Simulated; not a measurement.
# linear In chain: how converged is the conductance?, part 2 of 4

Wanted: the settings that a converged conductance needs.

DFT PBE, plane waves, PAW; relaxation of a chain's period (the session's first sound run).

So far. Step 2 (The relaxed wire): The cell's length comes to 2.892 Å with no moment.

**3. Transmission, lattice sites 14, setting base run**

This step: DFT PBE, plane waves, PAW; transmission of a junction in a chain.

System of this step: linear In chain, one bond stretched by 0.5 Å. The cell holds 14 atoms: 14 In. Cell: a = 7.500 Å, b = 7.500 Å, c = 40.992 Å, α = 90.0°, β = 90.0°, γ = 90.0°. Vacuum lies along a and b. The structure's axis is c.

The base run has 14 atoms, a box of 7.5 Å, 420 eV and a smearing of 0.05 eV. The cell is read as a scatterer between two semi-infinite leads, named by two sites one period apart, and the states in its potential are matched to the leads' at each energy.

Input file input.yaml:

```yaml
crystal:
  lattice:
    - [7.5, 0.0, 0.0]
    - [0.0, 7.5, 0.0]
    - [0.0, 0.0, 40.9918112519]
  atoms:
    - { symbol: In, position: [0.5, 0.5, 0.0] }
    - { symbol: In, position: [0.5, 0.5, 0.070557317] }
    - { symbol: In, position: [0.5, 0.5, 0.141114635] }
    - { symbol: In, position: [0.5, 0.5, 0.211671952] }
    - { symbol: In, position: [0.5, 0.5, 0.282229269] }
    - { symbol: In, position: [0.5, 0.5, 0.352786586] }
    - { symbol: In, position: [0.5, 0.5, 0.423343904] }
    - { symbol: In, position: [0.5, 0.5, 0.506098779] }
    - { symbol: In, position: [0.5, 0.5, 0.576656096] }
    - { symbol: In, position: [0.5, 0.5, 0.647213414] }
    - { symbol: In, position: [0.5, 0.5, 0.717770731] }
    - { symbol: In, position: [0.5, 0.5, 0.788328048] }
    - { symbol: In, position: [0.5, 0.5, 0.858885365] }
    - { symbol: In, position: [0.5, 0.5, 0.929442683] }
kpoints:
  mp_grid: { grid: [1, 1, 3] }
scf:
  occupations: { method: fermi_dirac, width: 0.05 }
hamiltonian:
  xc: pbe
output:
  transmission:
    e_range: [-2, 2]
    de: 0.035
    kmesh: [1, 1]
    reduced_basis: true
    leads: [[13, 0]]
  write_potential: true
  write_density: true
  volumetric_format: npy
```

The run is started by

```
$ dft run input.yaml --threads 4 --pin off --max-ram 8192MiB --backend cpu --events-out ev --progress --plain --runs-dir out
```

Numbers of over 12 decimals in the logs are rounded to 6 here.

Log:

```text
[...]
Crystal: 14 atoms, lattice volume = 2305.789 Å³
Basis set: ecut = 420 eV, 45081 PW (Γ)
Bands: 110, of which v1, the nominal top of the filled ones, is band 91 counted from 1 (90 counted from 0)
Symmetry: 16 space group operations
[...]
k-points: 2 of 3
[...]
SCF iter   1: F=—  HF=-78352.455489 eV  |F-HF|=—  |Δ(HF+E_count)|=         —  Δρ=1.19e-3  dr2=3.83e-1  ethr=1.77e-3  ⟨swp⟩=5.5  Hψ=747  notcnv=0
[...]
SCF iter  10: F=-78352.425371 eV  HF=-78352.425371 eV  |F-HF|=5.34e-8  |Δ(HF+E_count)|=   1.57e-8  Δρ=9.24e-7  dr2=7.25e-8  ethr=5.49e-11  ⟨swp⟩=11.5  Hψ=606  notcnv=0
SCF 1 converged in 10 iterations: F = -78352.425371 eV  dr2 = 7.25e-8
[...]
transmission: 51 of 306 steps passed
transmission: 102 of 306 steps passed
[...]
transmission: 306 of 306 steps passed
WARN: The output density's exchange-correlation potential varies sharply where the density is thin. Do not read a vacuum level from v_tot or v_xc, or from such a field of the output density. On a cell that repeats whose density bears no net charge and no dipole along the vacuum's axis use v_es (v_loc + v_h of the components); under efield.dipole_correction with no amplitude use v_es + v_field, which holds any externa [...]
SCF converged after 10 iterations
Free energy (F): -78352.425371 eV
[...]
Internal energy: -78352.115078 eV  (E = F + TS)
E sigma→0 (E₀):  -78352.270225 eV
Entropy (-TS):   -0.310292 eV (-22.164 meV/atom)
Fermi energy:    -1.137903 eV
[...]
--- Band table (eV) ---
  k-point 0: bands = [... 87 lower, -1.2305, -1.2164, -1.2164, -1.1939, -1.1939, -1.0888, -0.9328, -0.9328, ... 15 higher]
  k-point 1: bands = [... 87 lower, -1.3005, -1.2600, -1.2600, -1.1281, -1.1281, -1.0253, -1.0253, -0.7643, ... 15 higher]
--- Transmission ---
  basis      : 497 plane waves across, 51 finite elements along
  points     : 1, standing for a mesh of 1 x 1
  filling    : by the input's occupations and mesh, since the crystals that have channels conduct as metals do. If one of these is a semiconductor, that mesh has misplaced its level
  energies   : 115 from -2.000000 to 1.990000 eV about the Fermi level, 0.035000 eV apart; the leads are filled to 0.000000 eV, and channels, transmission and decay are at -0.005000 eV
  crystal 0  : In1, at the sites [13, 0], period 2.8923 Å, over 40.49 Å; its Hamiltonian steps by up to 5.0 meV
    offset         : up to 0.0000 Å between an atom of the period and one for which it stands
    filled         : 7.6 meV over the level at which it is neutral
    channels       : 3.000000e0 a spin
    conductance    : 4.1299e14 S/m² at 300 K; may be off by some 0.0 % by where its bands' edges are placed, 0.0 % from the distance to neutral
  junction   : crystal 0 to crystal 0, -1.45 to 36.65 Å
    transmission   : 2.750950e0 a spin
    error estimate : 1.519769e-3 a spin from the reduction of the transverse basis, at the most 1.796963e-3 at -0.180000 eV
    conductance    : 3.7499e14 S/m² at 300 K (3.7469e14 on every other energy)
    error estimate : 0.1 % from the energy spacing and 0.0 % from band edges of the leads and from resonances (wavevectors taken as independent; lower de), 0.0 % from the reduction of the transverse basis, 0.4 % from the steps of its leads' Hamiltonians or their offsets (lay more layers), 0.1 % from the distance to neutral
    resistance     : 2.4614e-4 Ω µm² beyond half of each lead's own
```

Wall time 45 s (4 threads of Arm Neoverse V1, shared host); peak memory 3 GiB; 2.7 min of CPU time.

Reading the cycles: dr2 is the Hartree energy of the density residual (eV), the measure of convergence; HF is the Harris–Foulkes estimate of the energy, which meets the free energy F at convergence.

Numbers from this step:

```
energy at zero smearing                                      : -78352.2702 eV
transmission at the energy nearest the Fermi level, one spin : 2.751
channels at the energy nearest the Fermi level, one spin     : 3
step of the lead's Hamiltonian                               : 5 meV
conductance of the lead as this run defines it               : 2.998 G₀
conductance of the junction                                  : 2.722 G₀
```

Table of transmission, one spin by energy, zero at the Fermi level:

energy (eV), transmission, one spin and a bar:
```
   -2.000       0.71 ########
   -1.895       0.62 #######
   -1.790       0.11 #
   -1.685       0.00 
   -1.615       0.00 
   -1.510       0.00 
   -1.405       0.00 
   -1.300       0.58 ######
   -1.195       0.92 ##########
   -1.090       0.92 ##########
   -0.985       0.92 ##########
   -0.915       0.92 ##########
   -0.810       0.92 ##########
   -0.705       0.92 ##########
   -0.600       0.92 ##########
   -0.495       0.92 ##########
   -0.390       0.93 ##########
   -0.285       0.93 ##########
   -0.215       0.93 ##########
   -0.110       2.52 ###########################
   -0.005       2.75 ##############################
    0.100       2.67 #############################
    0.205       2.55 ############################
    0.310       2.47 ###########################
    0.415       2.44 ###########################
    0.485       2.44 ###########################
    0.590       2.44 ###########################
    0.695       2.45 ###########################
    0.800       2.47 ###########################
    0.905       2.48 ###########################
    1.010       2.50 ###########################
    1.115       2.52 ###########################
    1.185       2.53 ############################
    1.290       2.54 ############################
    1.395       2.55 ############################
    1.500       2.55 ############################
    1.605       2.56 ############################
    1.710       2.56 ############################
    1.815       2.55 ############################
    1.885       2.55 ############################
```

Table of open channels of the lead, one spin by energy, zero at the Fermi level:

```csv
energy (eV),"open channels of the lead, one spin"
-2.000,1
-1.895,1
-1.790,1
-1.685,0
-1.615,0
-1.510,0
-1.405,0
-1.300,1
-1.195,1
-1.090,1
-0.985,1
-0.915,1
-0.810,1
-0.705,1
-0.600,1
-0.495,1
-0.390,1
-0.285,1
-0.215,1
-0.110,3
-0.005,3
0.100,3
0.205,3
0.310,3
0.415,3
0.485,3
0.590,3
0.695,3
0.800,3
0.905,3
1.010,3
1.115,3
1.185,3
1.290,3
1.395,3
1.500,3
1.605,3
1.710,3
1.815,3
1.885,3
```

By hand: the program gives 3.7499 × 10^14 S/m² over the cell's cross-section of 56.25 Å² = 5.625 × 10^-19 m², so one cell conducts 2.109 × 10^-4 S. Divided by G0 = 2e²/h = 7.748 × 10^-5 S this is 2.72 G0, a resistance of 4.74 kΩ.

The conductance is 2.72 G₀, with 3 channels a spin open in the lead. The lead's Hamiltonian steps by 5.0 meV, which the program lets pass, though it counts in the error estimate.

**4. Transmission between the leads, lattice sites 8, k-mesh 1×1×6**

System of this step: linear In chain, one bond stretched by 0.5 Å. The cell holds 8 atoms: 8 In. Its edges and angles: a = 7.500 Å, b = 7.500 Å, c = 23.638 Å, α = 90.0°, β = 90.0°, γ = 90.0°. Vacuum lies along a and b. The structure's axis is c.

From the base run, the number of lead atoms is changed: the potential has to level off between the scatterer and its image for the ends to act as leads. Against the base run, the mesh along the wire has 6 points against 3.

Input file input.yaml:

```yaml
crystal:
  lattice:
    - [7.5, 0.0, 0.0]
    - [0.0, 7.5, 0.0]
    - [0.0, 0.0, 23.6381778582]
  atoms:
    - { symbol: In, position: [0.5, 0.5, 0.0] }
    - { symbol: In, position: [0.5, 0.5, 0.122355972] }
    - { symbol: In, position: [0.5, 0.5, 0.244711944] }
    - { symbol: In, position: [0.5, 0.5, 0.367067917] }
    - { symbol: In, position: [0.5, 0.5, 0.510576111] }
    - { symbol: In, position: [0.5, 0.5, 0.632932083] }
    - { symbol: In, position: [0.5, 0.5, 0.755288056] }
    - { symbol: In, position: [0.5, 0.5, 0.877644028] }
kpoints:
  mp_grid: { grid: [1, 1, 6] }
scf:
  occupations: { method: fermi_dirac, width: 0.05 }
hamiltonian:
  xc: pbe
output:
  transmission:
    e_range: [-2, 2]
    de: 0.035
    kmesh: [1, 1]
    reduced_basis: true
    leads: [[7, 0]]
  write_potential: true
  write_density: true
  volumetric_format: npy
```

Log:

```text
[...]
Crystal: 8 atoms, lattice volume = 1329.648 Å³
Basis set: ecut = 420 eV, 25943 PW (Γ)
Bands: 63, of which v1, the nominal top of the filled ones, is band 52 counted from 1 (51 counted from 0)
Symmetry: 16 space group operations
[...]
k-points: 4 of 6
[...]
SCF iter   1: F=—  HF=-44772.784996 eV  |F-HF|=—  |Δ(HF+E_count)|=         —  Δρ=1.09e-3  dr2=2.63e-1  ethr=1.77e-3  ⟨swp⟩=5.8  Hψ=825  notcnv=0
[...]
SCF iter  10: F=-44772.772111 eV  HF=-44772.772111 eV  |F-HF|=1.62e-8  |Δ(HF+E_count)|=   8.63e-9  Δρ=1.04e-6  dr2=2.26e-8  ethr=9.62e-11  ⟨swp⟩=9.0  Hψ=572  notcnv=0
SCF 1 converged in 10 iterations: F = -44772.772111 eV  dr2 = 2.26e-8
[...]
transmission: 30 of 180 steps passed
transmission: 60 of 180 steps passed
[...]
transmission: 180 of 180 steps passed
[...]
SCF converged after 10 iterations
Free energy (F): -44772.772111 eV
[...]
Internal energy: -44772.601366 eV  (E = F + TS)
E sigma→0 (E₀):  -44772.686739 eV
Entropy (-TS):   -0.170744 eV (-21.343 meV/atom)
Fermi energy:    -1.140172 eV
[...]
--- Band table (eV) ---
  k-point 0: bands = [... 48 lower, -2.4035, -1.3060, -1.3060, -1.0393, -1.0393, -0.9643, -0.9643, -0.2000, ... 7 higher]
  k-point 1: bands = [... 48 lower, -2.2220, -1.2979, -1.2979, -1.0984, -1.0984, -0.8906, -0.8906, -0.5024, ... 7 higher]
  k-point 2: bands = [... 48 lower, -1.8646, -1.2745, -1.2745, -1.1680, -1.1680, -0.9601, -0.7798, -0.7798, ... 7 higher]
  k-point 3: bands = [... 48 lower, -1.5471, -1.3058, -1.2487, -1.2487, -1.2096, -1.2096, -0.6997, -0.6997, ... 7 higher]
--- Transmission ---
  basis      : 497 plane waves across, 30 finite elements along
  points     : 1, standing for a mesh of 1 x 1
[...]
filled         : 12.8 meV over the level at which it is neutral
    channels       : 3.000000e0 a spin
[...]
junction   : crystal 0 to crystal 0, -1.45 to 19.30 Å
    transmission   : 2.695823e0 a spin
[...]
conductance    : 3.6883e14 S/m² at 300 K (3.6866e14 on every other energy)
[...]
resistance     : 2.9064e-4 Ω µm² beyond half of each lead's own
```

Elapsed: 30 s, on 4 threads; peak memory 2 GiB; 1.7 min of CPU time.

The run finished; it serves as a test, and its numbers are not taken as the result.

**5. Transmission, lattice sites 10, k-mesh 1×1×5**

System of this step: linear In chain, one bond stretched by 0.5 Å. The cell holds 10 atoms: 10 In. Cell: a = 7.500 Å, b = 7.500 Å, c = 29.423 Å, α = 90.0°, β = 90.0°, γ = 90.0°. Vacuum lies along a and b. The structure's axis is c.

From the base run, the number of lead atoms is changed: the potential has to level off between the scatterer and its image for the ends to act as leads. Against the base run, the mesh along the wire has 5 points against 3.

Input file input.yaml:

```yaml
crystal:
  lattice:
    - [7.5, 0.0, 0.0]
    - [0.0, 7.5, 0.0]
    - [0.0, 0.0, 29.4227223228]
  atoms:
    - { symbol: In, position: [0.5, 0.5, 0.0] }
    - { symbol: In, position: [0.5, 0.5, 0.098300633] }
    - { symbol: In, position: [0.5, 0.5, 0.196601266] }
    - { symbol: In, position: [0.5, 0.5, 0.294901899] }
    - { symbol: In, position: [0.5, 0.5, 0.393202532] }
    - { symbol: In, position: [0.5, 0.5, 0.508496834] }
    - { symbol: In, position: [0.5, 0.5, 0.606797468] }
    - { symbol: In, position: [0.5, 0.5, 0.705098101] }
    - { symbol: In, position: [0.5, 0.5, 0.803398734] }
    - { symbol: In, position: [0.5, 0.5, 0.901699367] }
kpoints:
  mp_grid: { grid: [1, 1, 5] }
scf:
  occupations: { method: fermi_dirac, width: 0.05 }
hamiltonian:
  xc: pbe
output:
  transmission:
    e_range: [-2, 2]
    de: 0.035
    kmesh: [1, 1]
    reduced_basis: true
    leads: [[9, 0]]
  write_potential: true
  write_density: true
  volumetric_format: npy
```

Log:

```text
[...]
Crystal: 10 atoms, lattice volume = 1655.028 Å³
Basis set: ecut = 420 eV, 32451 PW (Γ)
Bands: 78, of which v1, the nominal top of the filled ones, is band 65 counted from 1 (64 counted from 0)
Symmetry: 16 space group operations
[...]
k-points: 3 of 5
[...]
basis      : 497 plane waves across, 37 finite elements along
  points     : 1, standing for a mesh of 1 x 1
[...]
filled         : 20.9 meV over the level at which it is neutral
    channels       : 3.000000e0 a spin
[...]
junction   : crystal 0 to crystal 0, -1.45 to 25.08 Å
    transmission   : 2.743457e0 a spin
[...]
conductance    : 3.7430e14 S/m² at 300 K (3.7409e14 on every other energy)
[...]
resistance     : 2.5102e-4 Ω µm² beyond half of each lead's own
[key lines of the parts left out:]
SCF converged after 9 iterations
Free energy (F): -55965.987389 eV
Fermi energy:    -1.141429 eV
```

It took 32 s on 4 threads; peak memory 2.3 GiB.

Side by side:

```csv
quantity,unsound run,this run,difference
"transmission at the energy nearest the Fermi level, one spin",2.6958,2.7435,-0.0476
step of the lead's Hamiltonian (meV),35.9,13.6,22.3
conductance of the lead as this run defines it (G₀),2.9985,2.9990,-4.4e-4
conductance of the junction (G₀),2.6777,2.7174,-0.0397
```

One result that differs is the step of the lead's Hamiltonian, 35.9 meV against 13.6 meV.

The conductance is 2.72 G₀, with 3 channels a spin open in the lead. The conductance lies -0.2 % from that of the first transmission run. The lead's Hamiltonian steps by 13.6 meV, which the program lets pass, though it counts in the error estimate.

**6. Transmission between the leads, lattice sites 22, k-mesh 1×1×2**

System of this step: linear In chain, one bond stretched by 0.5 Å. The cell holds 22 atoms: 22 In. Cell: a = 7.500 Å, b = 7.500 Å, c = 64.130 Å, α = 90.0°, β = 90.0°, γ = 90.0°. Vacuum lies along a and b. The structure's axis is c.

From the base run, the number of lead atoms is changed: the potential has to level off between the scatterer and its image for the ends to act as leads. Against the base run, the mesh along the wire has 2 points against 3.

Input file input.yaml:

```yaml
crystal:
  lattice:
    - [7.5, 0.0, 0.0]
    - [0.0, 7.5, 0.0]
    - [0.0, 0.0, 64.1299891101]
  atoms:
    - { symbol: In, position: [0.5, 0.5, 0.0] }
    - { symbol: In, position: [0.5, 0.5, 0.045100152] }
    - { symbol: In, position: [0.5, 0.5, 0.090200303] }
    - { symbol: In, position: [0.5, 0.5, 0.135300455] }
    - { symbol: In, position: [0.5, 0.5, 0.180400606] }
    - { symbol: In, position: [0.5, 0.5, 0.225500758] }
    - { symbol: In, position: [0.5, 0.5, 0.27060091] }
    - { symbol: In, position: [0.5, 0.5, 0.315701061] }
    - { symbol: In, position: [0.5, 0.5, 0.360801213] }
    - { symbol: In, position: [0.5, 0.5, 0.405901365] }
    - { symbol: In, position: [0.5, 0.5, 0.451001516] }
    - { symbol: In, position: [0.5, 0.5, 0.503898332] }
    - { symbol: In, position: [0.5, 0.5, 0.548998484] }
    - { symbol: In, position: [0.5, 0.5, 0.594098635] }
    - { symbol: In, position: [0.5, 0.5, 0.639198787] }
    - { symbol: In, position: [0.5, 0.5, 0.684298939] }
    - { symbol: In, position: [0.5, 0.5, 0.72939909] }
    - { symbol: In, position: [0.5, 0.5, 0.774499242] }
    - { symbol: In, position: [0.5, 0.5, 0.819599394] }
    - { symbol: In, position: [0.5, 0.5, 0.864699545] }
    - { symbol: In, position: [0.5, 0.5, 0.909799697] }
    - { symbol: In, position: [0.5, 0.5, 0.954899848] }
kpoints:
  mp_grid: { grid: [1, 1, 2] }
scf:
  occupations: { method: fermi_dirac, width: 0.05 }
hamiltonian:
  xc: pbe
output:
  transmission:
    e_range: [-2, 2]
    de: 0.035
    kmesh: [1, 1]
    reduced_basis: true
    leads: [[21, 0]]
  write_potential: true
  write_density: true
  volumetric_format: npy
```

Log:

```text
[...]
Crystal: 22 atoms, lattice volume = 3607.312 Å³
Basis set: ecut = 420 eV, 70623 PW (Γ)
Bands: 172, of which v1, the nominal top of the filled ones, is band 143 counted from 1 (142 counted from 0)
Symmetry: 16 space group operations
[...]
k-points: 2
[...]
basis      : 497 plane waves across, 80 finite elements along
  points     : 1, standing for a mesh of 1 x 1
[...]
filled         : 4.0 meV over the level at which it is neutral
    channels       : 3.000000e0 a spin
[...]
junction   : crystal 0 to crystal 0, -1.45 to 59.79 Å
    transmission   : 2.734439e0 a spin
[...]
conductance    : 3.7320e14 S/m² at 300 K (3.7294e14 on every other energy)
[...]
resistance     : 2.5687e-4 Ω µm² beyond half of each lead's own
[key lines of the parts left out:]
SCF converged after 10 iterations
Free energy (F): -123125.311476 eV
Fermi energy:    -1.136798 eV
```

The job ended after 94 s (4 threads; peak memory 6.2 GiB).

The conductance is 2.71 G₀, with 3 channels a spin open in the lead. The conductance lies -0.5 % from that of the first transmission run. The lead's Hamiltonian steps by 2.7 meV, which the program lets pass, though it counts in the error estimate.

[end of part 2 of 4]

[Logs are printed without paths, hosts, clocks, repeated set-up lines and the standing remarks that a program may print on its own settings, such as how far it seeks lower states.]

[Hosts, paths, dates, database ids (printed as entryN), source tags and the programs' standing remarks are cut or masked in the printed files.]
